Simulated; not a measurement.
# 1T-IrS2 monolayer in a perpendicular field

Wanted: the out-of-plane response of the 1T-IrS2 monolayer. A positive field points along +c.

Method: plane-wave DFT, PBE-D3(BJ), built-in PAW (set soft_1); PAW set soft_1.

**1. The starting structure**

The cell holds 3 atoms: 2 S and 1 Ir. Cell: a = 3.352 Å, b = 3.352 Å, c = 36.228 Å, α = 90.0°, β = 90.0°, γ = 120.0°. Vacuum lies along c.

**2. Relaxing the slab**

The starting cell is a guess, so the in-plane lattice and the atoms are relaxed first, with the slab cut off from its images along the normal.

Contents of input.yaml:

```yaml
crystal:
  lattice:
    - [3.351707, 0.0, 0.0]
    - [-1.6758535, 2.902663408, 0.0]
    - [0.0, 0.0, 36.2277552382]
  atoms:
    - { symbol: S, position: [0.6666666667, 0.3333333333, 0.4637328449] }
    - { symbol: Ir, position: [0.0, 0.0, 0.5], spin: 1.0 }
    - { symbol: S, position: [0.3333333333, 0.6666666667, 0.5362671551] }
  periodic: [true, true, false]
magnetization:
  spin_polarized: true
kpoints:
  mp_grid: { grid: [12, 12, 1] }
hamiltonian:
  xc: pbe
  dispersion: d3bj
  pseudopotentials: { kind: paw, paw: { folder: soft_1 } }
scf:
  occupations: { method: fermi_dirac, width: 0.05 }
  convergence: { dr2_threshold: 1.0e-09 }
relax:
  f_tol: 0.004
  max_steps: 90
  cell: {}
output:
  write_potential: true
  write_density: true
  volumetric_format: npy
```

On the command line:

```
$ dft run input.yaml --threads 2 --pin off --max-ram 3072MiB --backend cpu --events-out ev --progress --plain --runs-dir out
```

Numbers of over 12 decimals in the logs are rounded to 6 here.

Output:

```text
Warning: relax.cell: scf.convergence.dr2_threshold = 1e-9 eV is looser than the 1.88134716787e-10 eV advised for a relaxation that steers and ends on the stress (1e-10 eV for each atom of the cell: 3, times the square of relax.cell.stress_2d_tol = 0.05 N/m over 12.6 Å (the atoms' height at the walk's start and 5 Å past either face), 3.960e-2 GPa, over a crystal's default 0.05). What an SCF threshold leaves in a stress goes as its square root, and in the free energy as the threshold itself, and one threshold admits the most on a small cell: [figures from the program's tests cut] Set scf.convergence.dr2_threshold to 1.88134716787e-10 eV or tighter. [rest of the remark cut]
Engine: dft, aarch64-unknown-linux-gnu
Pseudopotentials: kind: paw
Pseudopotential: S, paw, valence charge 6, recommended cutoff 420 eV (normal), soft_1/S.paw
Pseudopotential: Ir, paw, valence charge 17, recommended cutoff 420 eV (normal), soft_1/Ir.paw
Functional definition: PBE
  parameter kappa = 0.804
  parameter beta = 0.066725
  exchange = pbe_x(kappa = kappa, mu = beta*pi^2/3)
  correlation = pbe_c(beta = beta)
Crystal: 3 atoms, lattice volume = 352.455 Å³
Basis set: ecut = 420 eV, 6961 PW (Γ), exchange–correlation on 48×48×486 points (8 copies of the dense FFT grid, shifted against one another)
Bands: 19, of which v1, the nominal top of the filled ones, is band 15 counted from 1 (14 counted from 0)
Symmetry: 12 space group operations
Space group: P-3m1 (ITA 164), of the structure as read, at distance tolerance 7.1e-5 Å
Magnetic group: BNS 164.85 (UNI 1315), of the structure as read, at distance tolerance 7.1e-5 Å
k-points: 19 of 144
Non-local potential: S, projectors of the file, l = 0: 2, l = 1: 2, l = 2: 1
Non-local potential: Ir, projectors of the file, l = 0: 3, l = 1: 2, l = 2: 2, l = 3: 1
PAW form: soft (Blöchl's): semilocal exchange-correlation on the pseudo side does not see the compensation charge
PAW one-centre angular grid: S, 110 points (default); XC on 64 Gauss nodes
PAW one-centre angular grid: Ir, 590 points (default); XC on 64 Gauss nodes
Initial density: superposition of atomic densities (neutral atoms: chi_scale 0, normalization atom)
Starting moments: Σ|m| = 1 μB on 1 of 3 sites
Initial wavefunctions: pseudopotential atomic-orbital guess
Functional: x = pbe(κ = 0.804, μ = 0.219515), c = pbe(β = 0.066725)
iter 1 solved again at ethr=2.56e-3 eV; its pass at ethr=3.10e-3 eV (dr2=7.42e-1 eV) is discarded
SCF iter   1: F=—  HF=-13742.089576 eV  |F-HF|=—  |Δ(HF+E_count)|=         —  Δρ=1.27e-2 (↑1.27e-2 ↓8.11e-3)  dr2=7.47e-1  dr2_m=3.11e-2  M=0.964 μB ∫|m|=0.965 μB  β_m=0.30  ethr=2.56e-3  ⟨swp⟩=1.0  Hψ=9523  notcnv=0
Mixer restart at iter 1: flushing history
preconditioner: auto → LDOS  [metal: Δε(μ)=0.031 eV  Ē_g=9.643 eV  σ=0.050 eV  W_gap=0.15  n_scr=20 (ndim 8)  ℏωp=9.1 eV  f_vac=0.814  D(μ)=2.91/eV (n_scr^D=14)]
spin=Collinear: LDOS preconditioning applied to the charge; magnetization (m = ρ↑ − ρ↓) channel mixes plain (no charge-response kernel on spin).
SCF iter   2: F=—  HF=-13742.145163 eV  |F-HF|=—  |Δ(HF+E_count)|=   5.56e-2  Δρ=9.13e-3 (↑9.13e-3 ↓5.54e-3)  dr2=3.97e-1  dr2_m=1.93e-2  M=0.958 μB ∫|m|=0.959 μB  β_m=0.62  ethr=2.56e-3  ⟨swp⟩=2.9  Hψ=889  notcnv=0
SCF iter   3: F=—  HF=-13742.233608 eV  |F-HF|=—  |Δ(HF+E_count)|=   8.84e-2  Δρ=1.83e-3 (↑1.83e-3 ↓1.31e-3)  dr2=3.42e-2  dr2_m=4.87e-3  M=0.926 μB ∫|m|=0.930 μB  β_m=0.81  ethr=1.37e-3  ⟨swp⟩=5.2  Hψ=1885  notcnv=0
SCF iter   4: F=—  HF=-13742.266988 eV  |F-HF|=—  |Δ(HF+E_count)|=         —  Δρ=2.69e-3 (↑2.69e-3 ↓2.08e-3)  dr2=4.39e-2  dr2_m=1.40e-2  M=0.664 μB ∫|m|=0.670 μB  β_m=0.81  ethr=1.18e-4  ⟨swp⟩=5.2  Hψ=2489  notcnv=0  defer=2
SCF iter   5: F=—  HF=-13742.253032 eV  |F-HF|=—  |Δ(HF+E_count)|=   1.40e-2  Δρ=1.12e-3 (↑1.12e-3 ↓1.10e-3)  dr2=1.79e-2  dr2_m=1.78e-3  M=0.625 μB ∫|m|=0.629 μB  β_m=0.76  ethr=1.18e-4  ⟨swp⟩=4.8  Hψ=2260  notcnv=0
SCF iter   6: F=—  HF=-13742.253007 eV  |F-HF|=—  |Δ(HF+E_count)|=   2.51e-5  Δρ=8.25e-4 (↑8.25e-4 ↓6.63e-4)  dr2=4.95e-3  dr2_m=1.22e-3  M=0.553 μB ∫|m|=0.558 μB  β_m=0.83  ethr=6.16e-5  ⟨swp⟩=3.5  Hψ=1803  notcnv=0
SCF iter   7: F=—  HF=-13742.252676 eV  |F-HF|=—  |Δ(HF+E_count)|=   3.31e-4  Δρ=5.03e-4 (↑5.03e-4 ↓4.37e-4)  dr2=2.35e-3  dr2_m=4.95e-4  M=0.495 μB ∫|m|=0.499 μB  β_m=0.92  ethr=1.71e-5  ⟨swp⟩=2.6  Hψ=1283  notcnv=0
SCF iter   8: F=—  HF=-13742.252111 eV  |F-HF|=—  |Δ(HF+E_count)|=   5.65e-4  Δρ=1.56e-4 (↑1.56e-4 ↓1.53e-4)  dr2=6.81e-5  dr2_m=6.97e-5  M=0.435 μB ∫|m|=0.437 μB  β_m=0.89  ethr=8.11e-6  ⟨swp⟩=3.4  Hψ=1734  notcnv=0
SCF iter   9: F=—  HF=-13742.252120 eV  |F-HF|=—  |Δ(HF+E_count)|=   8.92e-6  Δρ=9.19e-5 (↑7.88e-5 ↓9.19e-5)  dr2=2.13e-5  dr2_m=2.06e-5  M=0.411 μB ∫|m|=0.413 μB  β_m=0.94  ethr=2.35e-7  ⟨swp⟩=3.6  Hψ=1895  notcnv=0
SCF iter  10: F=—  HF=-13742.252149 eV  |F-HF|=—  |Δ(HF+E_count)|=   2.87e-5  Δρ=5.60e-5 (↑5.60e-5 ↓4.28e-5)  dr2=4.22e-6  dr2_m=6.25e-6  M=0.386 μB ∫|m|=0.388 μB  β_m=0.87  ethr=7.34e-8  ⟨swp⟩=3.4  Hψ=1777  notcnv=0
SCF iter  11: F=—  HF=-13742.252149 eV  |F-HF|=—  |Δ(HF+E_count)|=   5.24e-7  Δρ=2.55e-5 (↑2.55e-5 ↓2.44e-5)  dr2=5.57e-7  dr2_m=1.93e-6  M=0.378 μB ∫|m|=0.380 μB  β_m=0.93  ethr=1.45e-8  ⟨swp⟩=3.3  Hψ=1738  notcnv=0
SCF iter  12: F=—  HF=-13742.252151 eV  |F-HF|=—  |Δ(HF+E_count)|=   1.86e-6  Δρ=4.81e-6 (↑4.81e-6 ↓4.01e-6)  dr2=2.91e-7  dr2_m=1.69e-8  M=0.363 μB ∫|m|=0.365 μB  β_m=0.88  ethr=1.92e-9  ⟨swp⟩=4.9  Hψ=2225  notcnv=0
SCF iter  13: F=—  HF=-13742.252151 eV  |F-HF|=—  |Δ(HF+E_count)|=   1.96e-7  Δρ=1.18e-6 (↑1.18e-6 ↓6.81e-7)  dr2=1.38e-8  dr2_m=1.18e-9  M=0.361 μB ∫|m|=0.363 μB  β_m=0.88  ethr=1.00e-9  ⟨swp⟩=3.7  Hψ=1693  notcnv=0
SCF iter  14: F=—  HF=-13742.252151 eV  |F-HF|=—  |Δ(HF+E_count)|=   2.40e-8  Δρ=3.83e-7 (↑3.83e-7 ↓2.19e-7)  dr2=7.93e-10  dr2_m=6.13e-11  M=0.361 μB ∫|m|=0.363 μB  β_m=0.94  ethr=4.77e-11  ⟨swp⟩=3.5  Hψ=1814  notcnv=0
SCF iter  15: F=—  HF=-13742.252151 eV  |F-HF|=—  |Δ(HF+E_count)|=   7.81e-9  Δρ=9.52e-8 (↑9.52e-8 ↓8.39e-8)  dr2=3.10e-11  dr2_m=2.09e-11  M=0.361 μB ∫|m|=0.362 μB  β_m=0.94  ethr=2.74e-12  ⟨swp⟩=3.4  Hψ=1687  notcnv=0
SCF iter  16: F=-13742.252151 eV  HF=-13742.252151 eV  |F-HF|=6.55e-11  |Δ(HF+E_count)|=   1.51e-9  Δρ=2.23e-8 (↑2.23e-8 ↓1.05e-8)  dr2=2.43e-12  dr2_m=5.16e-13  M=0.361 μB ∫|m|=0.363 μB  ethr=1.00e-12  ⟨swp⟩=8.3  Hψ=5487  notcnv=0
SCF 1 converged in 16 iterations: F = -13742.252151 eV  dr2 = 2.43e-12
  greatest PAW one-centre occupation: 1.000 electrons in one spin orbital (limit 2), on the Ir atom at site 1 (counted from 0), in its partial waves of l = 0
[...]
SCF iter   9: F=-13742.451457 eV  HF=-13742.451457 eV  |F-HF|=7.82e-10  |Δ(HF+E_count)|=   1.71e-8  Δρ=5.88e-8 (↑5.88e-8 ↓3.32e-8)  dr2=2.06e-11  dr2_m=5.90e-12  M=-0.000 μB ∫|m|=0.000 μB  ethr=1.00e-12  ⟨swp⟩=8.3  Hψ=5702  notcnv=0
the starting moments were not kept: the SCF closed with an absolute magnetisation of 8.9e-6 μB, where they sum to 1 μB in size (1 site). That is at most 0.1 of that sum. Measured as dr2_m measures the in/out step, that magnetisation stands 1.4e-11 eV from none, at or under the dr2_threshold of 1.0e-9 eV: it is no larger than a step whose dr2_m would equal this threshold.
SCF 3 converged in 9 iterations: F = -13742.451457 eV  dr2 = 2.06e-11
relax step   3: F+E_penalty+E_count = -13742.45145680 eV  Δ(F+E_penalty+E_count) = -6.055e-3 eV  max|allowed force component| = 6.993e-2 eV/Å  Δτ_max = 0.0364 Å  P = +0.143 N/m  Ω = 391.663 Å³  energy of the carried Pulay correction = -1.508e-3 eV  fix = [c, alpha, beta]  reactions: c +0.000 N/m  (9 SCF iters, accepted)
[...]
relax step   4: F+E_penalty+E_count = -13742.45193005 eV  Δ(F+E_penalty+E_count) = -4.732e-4 eV  max|allowed force component| = 6.893e-4 eV/Å  Δτ_max = 0.0076 Å  P = -0.007 N/m  Ω = 391.038 Å³  energy of the carried Pulay correction = -1.485e-3 eV  fix = [c, alpha, beta]  reactions: c -0.000 N/m  (7 SCF iters, accepted)
Initial wavefunctions: pseudopotential atomic-orbital guess (no wavefunctions were taken with the density)
iter 1 solved again at ethr=2.98e-7 eV; its pass at ethr=3.10e-3 eV (dr2=8.64e-5 eV) is discarded
SCF iter   1: F=—  HF=-13742.450490 eV  |F-HF|=—  |Δ(HF+E_count)|=         —  Δρ=9.65e-5 (↑9.65e-5 ↓9.65e-5)  dr2=1.37e-5  dr2_m=3.01e-11  M=0.000 μB ∫|m|=0.000 μB  β_m=0.65  ethr=2.98e-7  ⟨swp⟩=6.3  Hψ=11278  notcnv=0
preconditioner: auto → LDOS  [metal: Δε(μ)=0.098 eV  Ē_g=9.158 eV  σ=0.050 eV  W_gap=0.46  n_scr=18 (ndim 8)  ℏωp=8.6 eV  f_vac=0.826  D(μ)=3.39/eV (n_scr^D=14)]
spin=Collinear: LDOS preconditioning applied to the charge; magnetization (m = ρ↑ − ρ↓) channel mixes plain (no charge-response kernel on spin).
SCF iter   2: F=—  HF=-13742.453043 eV  |F-HF|=—  |Δ(HF+E_count)|=   2.55e-3  Δρ=3.48e-5 (↑3.48e-5 ↓3.48e-5)  dr2=2.93e-6  dr2_m=1.43e-11  M=0.000 μB ∫|m|=0.000 μB  β_m=0.58  ethr=4.73e-8  ⟨swp⟩=2.8  Hψ=1350  notcnv=0
SCF iter   3: F=—  HF=-13742.453630 eV  |F-HF|=—  |Δ(HF+E_count)|=   5.87e-4  Δρ=4.81e-6 (↑4.81e-6 ↓4.78e-6)  dr2=1.33e-7  dr2_m=4.84e-12  M=0.000 μB ∫|m|=0.000 μB  β_m=0.68  ethr=1.01e-8  ⟨swp⟩=3.4  Hψ=1547  notcnv=0
SCF iter   4: F=—  HF=-13742.453639 eV  |F-HF|=—  |Δ(HF+E_count)|=   8.57e-6  Δρ=7.89e-7 (↑7.89e-7 ↓7.82e-7)  dr2=4.00e-9  dr2_m=1.35e-12  M=0.000 μB ∫|m|=0.000 μB  β_m=0.73  ethr=4.57e-10  ⟨swp⟩=3.6  Hψ=1673  notcnv=0
SCF iter   5: F=—  HF=-13742.453677 eV  |F-HF|=—  |Δ(HF+E_count)|=   3.83e-5  Δρ=2.31e-7 (↑2.27e-7 ↓2.31e-7)  dr2=8.11e-10  dr2_m=6.44e-13  M=0.000 μB ∫|m|=0.000 μB  β_m=0.69  ethr=1.38e-11  ⟨swp⟩=4.7  Hψ=2166  notcnv=0
SCF iter   6: F=-13742.453677 eV  HF=-13742.453677 eV  |F-HF|=1.01e-7  |Δ(HF+E_count)|=   1.18e-7  Δρ=1.18e-7 (↑1.18e-7 ↓1.17e-7)  dr2=2.22e-10  dr2_m=2.25e-13  M=0.000 μB ∫|m|=0.000 μB  ethr=2.80e-12  ⟨swp⟩=16.9  Hψ=6836  notcnv=0
the starting moments were not kept: the SCF closed with an absolute magnetisation of 1.8e-6 μB, where they sum to 1 μB in size (1 site). That is at most 0.1 of that sum. Measured as dr2_m measures the in/out step, that magnetisation stands 6.2e-13 eV from none, at or under the dr2_threshold of 1.0e-9 eV: it is no larger than a step whose dr2_m would equal this threshold.
SCF 5 converged in 6 iterations: F = -13742.453677 eV  dr2 = 2.22e-10
relax step   5: F+E_penalty+E_count = -13742.45367736 eV  Δ(F+E_penalty+E_count) = -1.747e-3 eV  max|allowed force component| = 1.718e-3 eV/Å  Δτ_max = 0.0000 Å  P = +0.002 N/m  Ω = 391.038 Å³  fix = [c, alpha, beta]  reactions: c +0.000 N/m  stress off target by 1.94e-3 N/m on what of the cell is left free  SCF on the basis re-selected at this cell (its energy is not comparable with the rows above)  (6 SCF iters)
basis re-selected at this cell: Δ(F+E_penalty+E_count) = -1.747e-3 eV, ΔP = +0.009 N/m vs the last step (what re-selecting the basis moved, of the pressure what is left beyond the Pulay correction that the steps carried, after the strain that the cell walked since its last selection, with what the two solves' SCF thresholds leave and, on support functions, any second-order correction that the steps lacked; it is no m [...]
WARN: The input density's exchange-correlation potential varies sharply where the density is thin. Do not read a vacuum level from v_tot or v_xc, or from such a field of the output density. On a cell that repeats whose density bears no net charge and no dipole along the vacuum's axis use v_es (v_loc + v_h of the components); under efield.dipole_correction with no amplitude use v_es + v_field, which holds any external [...]
SCF converged after 6 iterations
Magnetization: 0.0000 μB (14.5000 up, 14.5000 down)
Absolute magnetization: 0.0000 μB (∫|ρ↑−ρ↓|, with the PAW one-centre terms)
Spin contamination: 0.0000 ħ² per cell (⟨S²⟩ above its minimum at these occupations)
Per-site moments (μB) at R_I (Å): [(2.844093227136144e-7, 0.977621), (8.697949801615469e-7, 0.977621), (2.8440932270009943e-7, 0.977621)]
Free energy (F): -13742.453677 eV
Harris-Foulkes:  -13742.453677 eV  (|F-HF|=1.01e-7)
Internal energy: -13742.425186 eV  (E = F + TS)
E sigma→0 (E₀):  -13742.439432 eV
Entropy (-TS):   -0.028491 eV (-9.497 meV/atom)
Fermi energy:    -5.805663 eV
--- Per-component energies (eV) ---
  E_band       = -750.719128
  E_kinetic    = 750.902604
  E_local      = -58366.525552  (includes V_loc(G=0)·N_el)
  E_nonlocal   = 258.991893
  E_hartree    = 28663.269401
  E_xc         = -406.995367
  E_vxc        = -420.657092  (∫ρ·V_xc dr)
  E_paw        = -10482.247107  (= ΣΔE_a)
  E_vpaw       = -299.972493  (= ΣTr[D̂ρ^β])
  E_aug_tail   = 0.000356  (compensation charges beyond the density's cutoff)
  E_ewald      = 25840.971307
  E_disp       = -0.792721  (pairwise vdW)
  E_smearing   = -0.028491  (= −TS)
  E_closure    = 0.000000  (closes the sum)
  Σ components = -13742.453677   (vs F -13742.453677, Δ=0.00e0)
--- Forces (eV/Å), atoms counted from 1 ---
  atom   1  S      0.00000000     0.00000000     0.00171770
  atom   2  Ir    -0.00000000     0.00000000     0.00000000
  atom   3  S     -0.00000000    -0.00000000    -0.00171770
  max |Σ_I F_I| component: 2.31e-18 eV/Å
--- 2D stress c σ (N/m, compression-positive) ---
        0.001941      -0.000000      -0.000000
       -0.000000       0.001941      -0.000000
       -0.000000      -0.000000       0.000000
  P = ½ c Tr σ = 0.0019 N/m
--- Band table (eV; the first three rows and the last of 38) ---
  k-point 0 ↑: bands = [... 11 lower, -6.9304, -6.4239, -6.4239, -6.1405, -2.0986, -2.0986, -0.7406, -0.5097]
  k-point 1 ↑: bands = [... 11 lower, -6.9016, -6.7624, -6.2744, -5.7501, -2.5777, -2.2377, -0.5630, -0.3517]
  k-point 2 ↑: bands = [... 11 lower, -7.2747, -6.4538, -6.0479, -5.5153, -3.3348, -2.4980, -0.1304, 0.0096]
  k-point 18 ↓: bands = [... 11 lower, -8.4174, -7.6850, -6.0050, -6.0050, -3.1779, -3.1779, 1.2747, 2.9484]
  the weakly bound empty levels are not read free of the cell's end (no_gap_told)
--- Relaxed structure (4 steps of the walk, 4 accepted, 1 SCFs on fresh bases) ---
  F+E_penalty+E_count = -13742.45367736 eV   max|allowed force component| = 1.718e-3 eV/Å   (the final SCF, on the basis selected at the relaxed cell)
  cell:  # Å, volume = 391.0384 Å³
    - [3.530398, 0, 0]
    - [-1.765199, 3.057414, 0]
    - [0, 0, 36.2277552382]
  atoms:
    - { symbol: S, position: [0.666667, 0.333333, 0.466621] }
    - { symbol: Ir, position: [0, 0, 0.500000] }
    - { symbol: S, position: [0.333333, 0.666667, 0.533379] }
```

Elapsed: 49 s, on 2 threads of Arm Neoverse V1, shared host; peak memory 0.69 GiB; 96 s of CPU time.

Relaxation path:

| step | energy less that of the first step (eV) | largest force component (eV/Å) | volume (Å³) |
| --- | --- | --- | --- |
| 1 | 0.0000 | 0.2294 | 352.46 |
| 2 | -0.1933 | 0.1107 | 384.20 |
| 3 | -0.1993 | 0.0699 | 391.66 |
| 4 | -0.1998 | 0.0007 | 391.04 |
| 5* | -0.2015 | 0.0017 | 391.04 |

Relaxation steps marked * repeat the geometry before them on a plane-wave basis chosen anew for their cell, so energy and pressure can jump there.

The run keeps the 12 symmetry operations that it works with, so distortions that break them were not tested.

| cell as run | before | after | change |
| --- | --- | --- | --- |
| a (Å) | 3.352 | 3.530 | +5.3 % |
| b (Å) | 3.352 | 3.530 | +5.3 % |

The atoms that moved most (Å, along periodic axes as changes of fractional coordinates times the final cell, across vacuum about the mean position):

| atom | dx | dy | dz | length |
| --- | --- | --- | --- | --- |
| S3 | 0.000 | 0.000 | -0.105 | 0.105 |
| S1 | 0.000 | 0.000 | 0.105 | 0.105 |

Final coordinates:

```xyz
3
Lattice="3.5304 0.0000 0.0000 -1.7652 3.0574 0.0000 0.0000 0.0000 36.2278" Properties=species:S:1:pos:R:3
S     1.7652    1.0191   16.9046
Ir    0.0000    0.0000   18.1139
S     0.0000    2.0383   19.3231
```

Numbers from this step:

| Item | Value |
| --- | --- |
| energy at zero smearing | -13742.4394 eV |

The lattice constant a goes from 3.352 to 3.530 Å.

(Continued in part 2 of 2.)

[Logs are printed without paths, hosts, clocks, repeated set-up lines and the standing remarks that a program may print on its own settings, such as how far it seeks lower states.]

[Hosts, paths, dates, database ids (printed as entryN), source tags and the programs' standing remarks are cut or masked in the printed files.]

[Maps of the electrostatic potential energy from the program leave out the sawtooth potential of an applied field or a dipole correction, so their vacuum need not be flat; planar profiles and work functions include it.]
